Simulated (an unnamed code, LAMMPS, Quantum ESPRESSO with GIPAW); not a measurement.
# Reading the 17O spectrum of a model silicate glass

The model is a silicate glass of 35 atoms, Si11ZnO23, relaxed by DFT. Its 17O parameters were calculated by GIPAW (PBE, shifts against liquid water), field gradients by PAW.

Simulated spectrum: 17O fast MAS, 14.1 T (81.4 MHz), central transition to second order, lines broadened by 8 ppm; rigid lattice, with dipolar and J couplings and satellite transitions left out.

δ (ppm), intensity and a bar:
```
    121.2       0.00 
    114.2       0.00 
    107.2       0.00 
    100.2       0.00 
     93.2       0.00 
     86.2       0.01 
     79.2       0.03 #
     72.2       0.09 ###
     65.2       0.16 #####
     58.2       0.17 #####
     51.3       0.16 #####
     44.3       0.30 #########
     37.3       0.66 ####################
     30.3       0.98 #############################
     27.4       1.00 ##############################
     23.3       0.97 #############################
     16.3       0.88 ##########################
      9.3       0.83 #########################
      2.3       0.76 #######################
     -4.7       0.72 ######################
    -11.7       0.63 ###################
    -18.7       0.43 #############
    -25.7       0.25 #######
    -32.6       0.15 ####
    -39.6       0.12 ####
    -46.6       0.06 ##
    -53.6       0.03 #
    -60.6       0.02 
    -67.6       0.01 
    -74.6       0.00 
    -81.6       0.00 
    -88.6       0.00 
    -95.6       0.00 
   -102.6       0.00 
   -109.6       0.00 
   -116.5       0.00 
   -123.0       0.00
```

Well-separated maxima, weaker and overlapping ones left out (ppm: height): 27.4: 1.00.

```
line  δ_iso (ppm)  |C_Q| (MHz)   η_Q
   1         89.2         6.67  0.32
   2         75.1         3.63  0.72
   3         55.8         5.73  0.53
   4         55.0         6.74  0.46
   5         52.8         5.83  0.23
   6         51.7         6.64  0.05
   7         50.9         5.68  0.27
   8         50.7         6.49  0.15
   9         50.2         4.47  0.74
  10         50.2         6.72  0.12
  11         49.8         5.17  0.41
  12         49.2         6.05  0.08
  13         47.4         6.31  0.13
  14         45.8         6.68  0.31
  15         45.6         6.52  0.09
  16         44.4         5.87  0.19
  17         43.7         6.90  0.27
  18         43.5         6.47  0.13
  19         41.0         6.79  0.10
  20         40.9         6.58  0.11
  21         35.2         6.24  0.25
  22         29.0         7.07  0.07
  23         16.9         4.92  0.65
```

Q: Sort the O atoms by their surroundings.

In the model: O on 3 (SiSiSi): line 1; non-bridging Si-O: lines 2, 9, 23; bridging Si-O-Si: lines 3, 4, 5, 6, 7, 8, 10, 11, 12, 13, 14, 15, 16, 17, 18, 19, 20, 21, 22. Some classes lie closer than the error of the calculation, or overlap, so these parameters alone don't settle every line.

```
atom       surroundings    further  mean bond (Å)  bridge angle (°)  δ_iso (ppm)
 O15    O on 3 (SiSiSi)          -          1.807                 -         89.2
 O35  non-bridging Si-O  near 1 Zn          1.567                 -         75.1
 O31   bridging Si-O-Si          -          1.634               127         55.8
 O23   bridging Si-O-Si          -          1.655               128         55.0
 O21   bridging Si-O-Si          -          1.635               142         52.8
 O24   bridging Si-O-Si          -          1.630               150         51.7
 O19   bridging Si-O-Si          -          1.641               130         50.9
 O28   bridging Si-O-Si          -          1.621               157         50.7
 O34  non-bridging Si-O  near 1 Zn          1.575                 -         50.2
 O30   bridging Si-O-Si          -          1.619               167         50.2
 O16   bridging Si-O-Si          -          1.638               124         49.8
 O13   bridging Si-O-Si          -          1.621               142         49.2
 O14   bridging Si-O-Si          -          1.627               154         47.4
 O32   bridging Si-O-Si          -          1.628               145         45.8
 O25   bridging Si-O-Si          -          1.629               155         45.6
 O27   bridging Si-O-Si          -          1.625               140         44.4
 O26   bridging Si-O-Si          -          1.640               142         43.7
 O20   bridging Si-O-Si          -          1.625               148         43.5
 O29   bridging Si-O-Si          -          1.624               151         41.0
 O18   bridging Si-O-Si          -          1.627               151         40.9
 O33   bridging Si-O-Si          -          1.634               137         35.2
 O17   bridging Si-O-Si          -          1.633               161         29.0
 O22  non-bridging Si-O  near 1 Zn          1.593                 -         16.9
```

Non-bridging oxygens have smaller couplings than bridging ones (mean P_Q 4.7 against 6.4 MHz), as their bonds to the modifiers are more ionic. A cell this small, quenched at 20 K/ps, samples local units but gives no reliable shares of them. In tests on four oxide crystals this set-up gave field gradients 4 to 9 % above those of a second PAW code at oxygen, and 6 % below at Al in corundum. The response used a single k-point, (¼, ¼, ¼). In tests on three oxide cells of about 25 atoms that left errors of 1 to 3.5 ppm on Si and Al, under 1 ppm on B, Li and H and 5 to 12 ppm on O (r.m.s., against a shifted 2×2×2 mesh); other nuclei were not tested. Spans missed by up to 10 ppm on Si and Al and by tens of ppm on O, so none are given for anions. The reference line of 17O has a scatter of 5.0 ppm.

Wall times in the study that this comes from, which may hold more runs than are used here (PBE, ZnSi11O23, 35 atoms), on shared hosts:

| program | run | k-mesh | cutoff | hardware | wall time |
| --- | --- | --- | --- | --- | --- |
| unnamed code | SCF and fields at the nuclei | 2×2×2 | 420 eV | 8 threads of Arm Neoverse V2 | 8.4 s |

Each time is that of one step. Some steps read the files of earlier runs, which need not all be listed here.

[Logs are printed without paths, hosts, clocks, repeated set-up lines and the standing remarks that a program may print on its own settings, such as how far it seeks lower states.]

[Hosts, paths, dates, database ids (printed as entryN), source tags and the programs' standing remarks are cut or masked in the printed files.]

[Where a shifted k mesh is named, it is that of the shielding runs; field gradients and relaxations by the unnamed code can have run on the unshifted mesh.]

[This study's Quantum ESPRESSO runs used a patched development version (8.0dev).]
